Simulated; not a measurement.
# A ladder of settings on rapidly quenched Fe28Mg34Si38 (at. %) (92 atoms), part 2 of 3

Aim: see how far forces, energy and pressure of rapidly quenched Fe28Mg34Si38 (at. %) (92 atoms) move when the settings change, and what each change costs. A setting counts as converged where the r.m.s. difference of forces stays under 1 % of the r.m.s. force.

Kohn-Sham DFT, PBE, PAW (set soft_2), plane waves.

The cell: 26 Fe, 31 Mg and 35 Si. The quench rate of 100 K/ps is many orders above laboratory rates. The network of bonds at the start is that of the classical potential that made the cell. Sampling is at Γ alone, for a cell whose shortest periodic width is 12 Å.

So far. Step 3 (Functional LDA): Forces differ from the reference by 233 meV/Å r.m.s., 43 % of their size; the pressure by -4.8 GPa. The magnetic state differs (moment 42.2 against 47.0 μB, single sites by up to 0.4 μB), so this needn't be the setting's effect alone.

### 4. Accuracy high

The program's preset is set to high. The cutoff stays at 420 eV, so this doesn't test the plane-wave basis.

This step: Kohn-Sham DFT, PBE, PAW (set soft_2), plane waves.

Input file input.yaml:

```yaml
crystal:
  lattice:
    - [12.31089, 0.0, 0.0]
    - [0.0, 12.31089, 0.0]
    - [0.0, 0.0, 12.31089]
  atoms:
    [... the 92 atom lines of step 2 ...]
magnetization:
  spin_polarized: true
kpoints:
  mp_grid: { grid: [1, 1, 1] }
hamiltonian:
  xc: pbe
scf:
  occupations: { method: fermi_dirac, width: 0.025 }
output:
  forces: true
  stress: true
  populations: intrinsic
  dos:
    method: { smearing: { sigma: 0.08 } }
    de: 0.1
    projected: { site_lists: { Fe: [Fe], Mg: [Mg], Si: [Si] } }
  eigenvalues: true
accuracy: high
```

Command:

```console
$ dft run input.yaml --threads 4 --pin off --max-ram 8192MiB --backend cpu --events-out ev --progress --plain --runs-dir out
```

Numbers of over 12 decimals in the logs are rounded to 6 here.

What it wrote:

```text
[...]
Crystal: 92 atoms, lattice volume = 1865.814 Å³
Basis set: ecut = 420 eV, 36377 PW (Γ), exchange–correlation on 192×192×192 points (8 copies of the dense FFT grid, shifted against one another)
Bands: 554, of which v1, the nominal top of the filled ones, is band 433 counted from 1 (432 counted from 0)
Symmetry: 1 space group operations
[...]
k-points: 1
[...]
Starting moments: Σ|m| = 57.2 μB on 26 of 92 sites
[...]
SCF iter   1: F=—  HF=-198470.577759 eV  |F-HF|=—  |Δ(HF+E_count)|=         —  Δρ=1.47e-1 (↑3.13e-2 ↓1.47e-1)  dr2=2.77e3  dr2_m=6.61e1  M=16.362 μB ∫|m|=21.955 μB  β_m=0.30  ethr=3.10e-3  ⟨swp⟩=6.0  Hψ=4243  notcnv=0  defer=29
[...]
SCF iter   4: F=—  HF=-198396.732082 eV  |F-HF|=—  |Δ(HF+E_count)|=    2.76e0  Δρ=1.02e-1 (↑8.53e-2 ↓1.02e-1)  dr2=9.89e2  dr2_m=1.12e1  M=24.828 μB ∫|m|=29.914 μB  β_m=0.21  ethr=3.10e-3  ⟨swp⟩=3.0  Hψ=2266  notcnv=0  defer=171
[...]
SCF iter  68: F=—  HF=-198361.696185 eV  |F-HF|=—  |Δ(HF+E_count)|=  4.07e-10  Δρ=1.98e-7 (↑5.45e-8 ↓1.98e-7)  dr2=1.33e-9  dr2_m=1.52e-10  M=47.019 μB ∫|m|=55.102 μB  β_m=0.20  ethr=1.00e-12  ⟨swp⟩=1.5  Hψ=999  notcnv=0
SCF iter  69: F=-198361.696185 eV  HF=-198361.696185 eV  |F-HF|=3.78e-10  |Δ(HF+E_count)|=  2.04e-10  Δρ=1.24e-7 (↑4.48e-8 ↓1.24e-7)  dr2=4.91e-10  dr2_m=7.44e-11  M=47.019 μB ∫|m|=55.102 μB  ethr=1.00e-12  ⟨swp⟩=2.0  Hψ=1985  notcnv=0
SCF 1 converged in 69 iterations: F = -198361.696185 eV  dr2 = 4.91e-10
[...]
SCF converged after 69 iterations
Magnetization: 47.0192 μB (456.5096 up, 409.4904 down)
Absolute magnetization: 55.1293 μB (∫|ρ↑−ρ↓|, with the PAW one-centre terms)
[...]
Per-site moments (μB) at R_I (Å): [(0.792790, 0.880368), (1.223339, 0.868837), (2.352769, 0.965258), (2.321484, 0.989222), (2.264732, 0.967778), [...]
Free energy (F): -198361.696185 eV
[...]
Internal energy: -198361.573597 eV  (E = F + TS)
E sigma→0 (E₀):  -198361.634891 eV
Entropy (-TS):   -0.122588 eV (-1.332 meV/atom)
Fermi energy:    7.215650 eV
[...]
Σ components = -198361.696185   (vs F -198361.696185, Δ=0.00e0)
--- Forces (eV/Å), atoms counted from 1 ---
  atom   1  Fe    -1.55218464    -0.89280659    -0.41612612
  atom   2  Fe     0.16813085    -1.72787027    -1.26999479
  atom   3  Fe    -0.39157292    -0.15655045    -0.50009901
  atom   4  Fe     0.58309360     0.01795507     0.36669070
[...]
atom  92  Si     0.42216265     0.08427410    -0.07052802
  max |Σ_I F_I| component: 4.92e-6 eV/Å
--- Stress (GPa, compression-positive) ---
       -2.553676      -0.467744       0.683830
       -0.467744      -3.722503      -0.227551
        0.683830      -0.227551      -3.256006
  P = ⅓ Tr σ = -3.1774 GPa (-31.774 kbar)
--- Band table (eV) ---
[...]
--- intrinsic populations: 92 sites ---
  site symbol       q [e]    m [muB]
     0     Fe     16.1123     0.8404
     1     Fe     16.0247     1.3145
     2     Fe     15.7415     2.3920
[...]
91     Si      5.2300    -0.0366
  spilling = 0.000000 (of n_electrons = 866.000000)
```

Elapsed: 5.5 min, on 4 threads of Arm Neoverse V2, shared host; peak memory 5 GiB; 22 min of CPU time.

Forces differ from the reference by 0.009 meV/Å r.m.s., 0.0017 % of their size, well within a tolerance of 1 %.

### 5. Functional RPBE

This functional strengthens the gradient correction of exchange, which tends to weaken binding against PBE.

This step: Kohn-Sham DFT, RPBE, PAW (set soft_2), plane waves.

input.yaml, as its differences from that of step 4:

```diff
@@ -12,3 +12,3 @@
 hamiltonian:
-  xc: pbe
+  xc: rpbe
 scf:
@@ -18,3 +18,3 @@
   stress: true
-  populations: intrinsic
+  populations: true
   dos:
@@ -24,2 +24 @@
   eigenvalues: true
-accuracy: high
```

What it wrote:

```text
[...]
Crystal: 92 atoms, lattice volume = 1865.814 Å³
Basis set: ecut = 420 eV, 36377 PW (Γ), exchange–correlation on 180×180×180 points (8 copies of the dense FFT grid, shifted against one another)
Bands: 554, of which v1, the nominal top of the filled ones, is band 433 counted from 1 (432 counted from 0)
Symmetry: 1 space group operations
[...]
k-points: 1
[...]
Starting moments: Σ|m| = 57.2 μB on 26 of 92 sites
[...]
SCF iter   1: F=—  HF=-198789.194157 eV  |F-HF|=—  |Δ(HF+E_count)|=         —  Δρ=1.48e-1 (↑3.22e-2 ↓1.48e-1)  dr2=2.77e3  dr2_m=6.53e1  M=16.513 μB ∫|m|=22.153 μB  β_m=0.30  ethr=3.10e-3  ⟨swp⟩=6.0  Hψ=4234  notcnv=0  defer=30
[...]
SCF iter   4: F=—  HF=-198715.536967 eV  |F-HF|=—  |Δ(HF+E_count)|=    2.73e0  Δρ=1.01e-1 (↑8.33e-2 ↓1.01e-1)  dr2=9.66e2  dr2_m=1.10e1  M=25.746 μB ∫|m|=30.988 μB  β_m=0.21  ethr=3.10e-3  ⟨swp⟩=3.0  Hψ=2265  notcnv=0  defer=171
[...]
SCF iter  53: F=—  HF=-198681.752500 eV  |F-HF|=—  |Δ(HF+E_count)|=   5.56e-9  Δρ=2.94e-6 (↑1.22e-6 ↓2.94e-6)  dr2=3.69e-7  dr2_m=2.91e-8  M=48.015 μB ∫|m|=56.780 μB  β_m=0.21  ethr=3.02e-11  ⟨swp⟩=2.0  Hψ=1185  notcnv=0  defer=162
SCF iter  54: F=-198681.752500 eV  HF=-198681.752500 eV  |F-HF|=8.97e-8  |Δ(HF+E_count)|=   8.03e-9  Δρ=1.82e-6 (↑9.50e-7 ↓1.82e-6)  dr2=9.81e-8  dr2_m=2.15e-8  M=48.015 μB ∫|m|=56.780 μB  ethr=1.15e-11  ⟨swp⟩=11.5  Hψ=5010  notcnv=0
SCF 1 converged in 54 iterations: F = -198681.752500 eV  dr2 = 9.81e-8
[...]
SCF converged after 54 iterations
Magnetization: 48.0147 μB (457.0074 up, 408.9926 down)
Absolute magnetization: 56.8079 μB (∫|ρ↑−ρ↓|, with the PAW one-centre terms)
[...]
Per-site moments (μB) at R_I (Å): [(0.839010, 0.880368), (1.305128, 0.868837), (2.388846, 0.965258), (2.370049, 0.989222), (2.302204, 0.967778), [...]
Free energy (F): -198681.752500 eV
[...]
Internal energy: -198681.646540 eV  (E = F + TS)
E sigma→0 (E₀):  -198681.699520 eV
Entropy (-TS):   -0.105960 eV (-1.152 meV/atom)
Fermi energy:    7.333836 eV
[...]
Σ components = -198681.752500   (vs F -198681.752500, Δ=0.00e0)
--- Forces (eV/Å), atoms counted from 1 ---
  atom   1  Fe    -1.69518443    -0.89952494    -0.40674909
  atom   2  Fe     0.18316864    -1.91538689    -1.26683604
  atom   3  Fe    -0.32160384    -0.29713952    -0.57735293
  atom   4  Fe     0.72252136    -0.07221231     0.49220649
[...]
atom  92  Si     0.47924279     0.08713025    -0.08501125
  max |Σ_I F_I| component: 1.02e-4 eV/Å
--- Stress (GPa, compression-positive) ---
       -0.762627      -0.487851       0.728621
       -0.487851      -1.982923      -0.196604
        0.728621      -0.196604      -1.416676
  P = ⅓ Tr σ = -1.3874 GPa (-13.874 kbar)
--- Band table (eV) ---
[...]
--- Löwdin populations: 92 sites ---
  site symbol       q [e]    m [muB]
     0     Fe     15.8216     0.9122
     1     Fe     15.7375     1.4232
     2     Fe     15.5414     2.4878
[...]
91     Si      5.0224    -0.0266
  spilling = 0.016694 (of n_electrons = 866.000000)
```

Run time: 4.3 min. Hardware: 4 threads; peak memory 5 GiB.

Forces differ from the reference by 74 meV/Å r.m.s., 13 % of their size; the pressure by +1.8 GPa.

### 6. Functional revPBE

This functional strengthens the gradient correction of exchange, which tends to weaken binding against PBE.

This step: Kohn-Sham DFT, revPBE, PAW (set soft_2), plane waves.

input.yaml, as its differences from that of step 5:

```diff
@@ -12,3 +12,3 @@
 hamiltonian:
-  xc: rpbe
+  xc: revpbe
 scf:
```

What it wrote:

```text
[...]
Crystal: 92 atoms, lattice volume = 1865.814 Å³
Basis set: ecut = 420 eV, 36377 PW (Γ), exchange–correlation on 180×180×180 points (8 copies of the dense FFT grid, shifted against one another)
Bands: 554, of which v1, the nominal top of the filled ones, is band 433 counted from 1 (432 counted from 0)
Symmetry: 1 space group operations
[...]
k-points: 1
[...]
Starting moments: Σ|m| = 57.2 μB on 26 of 92 sites
[...]
SCF iter   1: F=—  HF=-198699.622517 eV  |F-HF|=—  |Δ(HF+E_count)|=         —  Δρ=1.48e-1 (↑3.20e-2 ↓1.48e-1)  dr2=2.78e3  dr2_m=6.57e1  M=16.428 μB ∫|m|=22.052 μB  β_m=0.30  ethr=3.10e-3  ⟨swp⟩=6.0  Hψ=4244  notcnv=0  defer=30
[...]
SCF iter   4: F=—  HF=-198625.724026 eV  |F-HF|=—  |Δ(HF+E_count)|=    2.67e0  Δρ=1.01e-1 (↑8.38e-2 ↓1.01e-1)  dr2=9.72e2  dr2_m=1.10e1  M=25.519 μB ∫|m|=30.710 μB  β_m=0.21  ethr=3.10e-3  ⟨swp⟩=3.0  Hψ=2265  notcnv=0  defer=171
[...]
SCF iter  56: F=—  HF=-198591.543011 eV  |F-HF|=—  |Δ(HF+E_count)|=   3.43e-9  Δρ=1.52e-6 (↑1.35e-6 ↓1.52e-6)  dr2=1.49e-7  dr2_m=1.05e-8  M=47.805 μB ∫|m|=56.386 μB  β_m=0.20  ethr=1.15e-11  ⟨swp⟩=11.5  Hψ=4449  notcnv=0
SCF iter  57: F=-198591.543011 eV  HF=-198591.543011 eV  |F-HF|=4.57e-8  |Δ(HF+E_count)|=  6.11e-10  Δρ=1.34e-6 (↑7.73e-7 ↓1.34e-6)  dr2=5.80e-8  dr2_m=1.17e-8  M=47.805 μB ∫|m|=56.386 μB  ethr=1.15e-11  ⟨swp⟩=2.0  Hψ=2925  notcnv=0
SCF 1 converged in 57 iterations: F = -198591.543011 eV  dr2 = 5.80e-8
[...]
SCF converged after 57 iterations
Magnetization: 47.8050 μB (456.9025 up, 409.0975 down)
Absolute magnetization: 56.4141 μB (∫|ρ↑−ρ↓|, with the PAW one-centre terms)
[...]
Per-site moments (μB) at R_I (Å): [(0.828087, 0.880368), (1.286173, 0.868837), (2.379753, 0.965258), (2.358555, 0.989222), (2.292378, 0.967778), (1.819216, [...]
Free energy (F): -198591.543011 eV
[...]
Internal energy: -198591.433642 eV  (E = F + TS)
E sigma→0 (E₀):  -198591.488327 eV
Entropy (-TS):   -0.109369 eV (-1.189 meV/atom)
Fermi energy:    7.308094 eV
[...]
Σ components = -198591.543011   (vs F -198591.543011, Δ=0.00e0)
--- Forces (eV/Å), atoms counted from 1 ---
  atom   1  Fe    -1.65661559    -0.89723368    -0.40855059
  atom   2  Fe     0.17755423    -1.86853266    -1.26337010
  atom   3  Fe    -0.34062776    -0.25985839    -0.55611126
  atom   4  Fe     0.68522312    -0.04679864     0.45793500
[...]
atom  92  Si     0.46277790     0.08692565    -0.08190716
  max |Σ_I F_I| component: 1.03e-4 eV/Å
--- Stress (GPa, compression-positive) ---
       -1.202978      -0.483928       0.720785
       -0.483928      -2.415812      -0.204731
        0.720785      -0.204732      -1.869492
  P = ⅓ Tr σ = -1.8294 GPa (-18.294 kbar)
--- Band table (eV) ---
[...]
--- Löwdin populations: 92 sites ---
  site symbol       q [e]    m [muB]
     0     Fe     15.8233     0.9009
     1     Fe     15.7407     1.4034
     2     Fe     15.5443     2.4794
[...]
91     Si      5.0208    -0.0278
  spilling = 0.016657 (of n_electrons = 866.000000)
```

The job ended after 4.5 min (4 threads; peak memory 5 GiB; 18 min of CPU time).

Forces differ from the reference by 54 meV/Å r.m.s., 9.9 % of their size; the pressure by +1.3 GPa.

### 7. A changed input

The input is spoilt on purpose; the run shows how that looks.

This step: Kohn-Sham DFT, PBE, PAW (set soft_2), plane waves.

input.yaml, the sections that differ from step 6:

```yaml
hamiltonian:
  xc: pbe
scf:
  occupations: { method: fermi_dirac, width: 0.025 }
  max_iter: 60
output:
  forces: true
basis:
  ecutrho_ratio: 1
# crystal, magnetization, kpoints: as in step 6
```

What it wrote:

```text
Warning: basis.ecutrho_ratio = 1 (ecutrho = 420 eV) is below the records' recommended 1680 eV
settings of this run that can trade accuracy for cost: basis.ecutrho_ratio < 4 [...]
[...]
Crystal: 92 atoms, lattice volume = 1865.814 Å³
Basis set: ecut = 420 eV, 36377 PW (Γ), exchange–correlation on 128×128×128 points (8 copies of the dense FFT grid, shifted against one another)
Bands: 554, of which v1, the nominal top of the filled ones, is band 433 counted from 1 (432 counted from 0)
Symmetry: 1 space group operations
[...]
k-points: 1
[...]
Starting moments: Σ|m| = 57.2 μB on 26 of 92 sites
[...]
SCF iter   1: F=—  HF=-198479.123978 eV  |F-HF|=—  |Δ(HF+E_count)|=         —  Δρ=1.48e-1 (↑3.13e-2 ↓1.48e-1)  dr2=2.80e3  dr2_m=6.66e1  M=16.170 μB ∫|m|=23.106 μB  β_m=0.30  ethr=3.10e-3  ⟨swp⟩=6.0  Hψ=4243  notcnv=0  defer=31
[...]
SCF iter  54: F=-198369.424685 eV  HF=-198369.424685 eV  |F-HF|=3.97e-8  |Δ(HF+E_count)|=   1.95e-8  Δρ=8.71e-7 (↑8.71e-7 ↓8.54e-7)  dr2=4.45e-8  dr2_m=4.14e-9  M=47.227 μB ∫|m|=58.695 μB  ethr=1.15e-11  ⟨swp⟩=2.0  Hψ=2979  notcnv=0
SCF 1 converged in 54 iterations: F = -198369.424685 eV  dr2 = 4.45e-8
[...]
SCF converged after 54 iterations
Magnetization: 47.2273 μB (456.6137 up, 409.3863 down)
Absolute magnetization: 58.7231 μB (∫|ρ↑−ρ↓|, with the PAW one-centre terms)
[...]
Per-site moments (μB) at R_I (Å): [(0.811957, 0.880368), (1.233509, 0.868837), (2.374314, 0.965258), (2.344280, 0.989222), (2.288033, 0.967778), [...]
Free energy (F): -198369.424685 eV
[...]
Internal energy: -198369.311516 eV  (E = F + TS)
E sigma→0 (E₀):  -198369.368100 eV
Entropy (-TS):   -0.113169 eV (-1.230 meV/atom)
Fermi energy:    7.222375 eV
[...]
--- Forces (eV/Å), atoms counted from 1 ---
  atom   1  Fe    -1.48856149    -0.80939407    -0.40328945
  atom   2  Fe     0.17973038    -1.75252462    -1.18957434
  atom   3  Fe    -0.37090689    -0.18263178    -0.43396710
  atom   4  Fe     0.63433623     0.10903699     0.32463926
  atom   5  Fe    -0.00041275    -0.72158604     0.68885735
  atom   6  Fe    -0.70675898    -0.86997654    -0.06426680
  atom   7  Fe     0.40081162     0.02357782     0.11133865
  atom   8  Fe     0.87388957     0.34771872    -0.02244177
  atom   9  Fe    -0.07613262     0.55131678    -0.76634861
  atom  10  Fe     0.57275640     0.10933435     0.88516707
  atom  11  Fe     0.41810367     0.71296298     0.30102925
  atom  12  Fe    -0.77510468    -0.24369125    -0.35777756
  atom  13  Fe    -0.12735978    -0.42950284     0.78315034
  atom  14  Fe    -0.56080909    -1.25743627    -0.90541567
[...]
atom  91  Si     0.48482466    -0.36537405    -0.20912949
  atom  92  Si     0.42309408     0.08826218    -0.06087636
  max |Σ_I F_I| component: 4.00e-4 eV/Å
settings of this run that can trade accuracy for cost: basis.ecutrho_ratio < 4 [...]
```

Elapsed: 3.4 min, on 4 threads; peak memory 4.2 GiB.

The program notes that the cutoff lies under the one recommended for these potentials.

The SCF closed, but on a changed input, so its numbers are not taken as the system's.

The change made on purpose: basis.ecutrho_ratio = 1.

How far it lies from the reference, the plane-wave single point:

```
r.m.s. difference of force components : 51.72 meV/Å
longest difference of force vectors   : 190.9 meV/Å
force difference over r.m.s. force    : 9.46 %
```

### 8. The ladder side by side

Each row is set against the plane-wave reference (Kohn-Sham DFT, PBE, PAW (set soft_2), plane waves; r.m.s. force component 0.547 eV/Å). Energies are set beside the reference only for runs with its functional, potentials and electron count. Times are for 4 threads of Arm Neoverse V2, shared host. The reference's time includes grids, which some other runs skip.

```
              run  Δ force, r.m.s. (meV/Å)  share of r.m.s. force (%)  Δ energy (meV/atom)  Δ pressure (GPa)  cycles     time  host memory (GiB)  moment (μB)
        reference                        -                          -                    -                 -      54  3.9 min                5.0         47.0
 functional LDA †                      233                       42.6                    -             -4.78      56  4.2 min                4.7         42.2
    accuracy high                    0.009                     0.0017                    0                 0      69  5.5 min                5.0         47.0
  functional RPBE                     73.8                       13.5                    -              1.79      54  4.3 min                5.0         48.0
functional revPBE                     54.1                       9.90                    -              1.35      57  4.5 min                5.0         47.8
```

† The run ended on another magnetic state or by a fallback minimiser, so its differences needn't be the setting's alone.

(Continued in part 3 of 3.)

[Logs are printed without paths, hosts, clocks, repeated set-up lines and the standing remarks that a program may print on its own settings, such as how far it seeks lower states.]

[Hosts, paths, dates, database ids (printed as entryN), source tags and the programs' standing remarks are cut or masked in the printed files.]
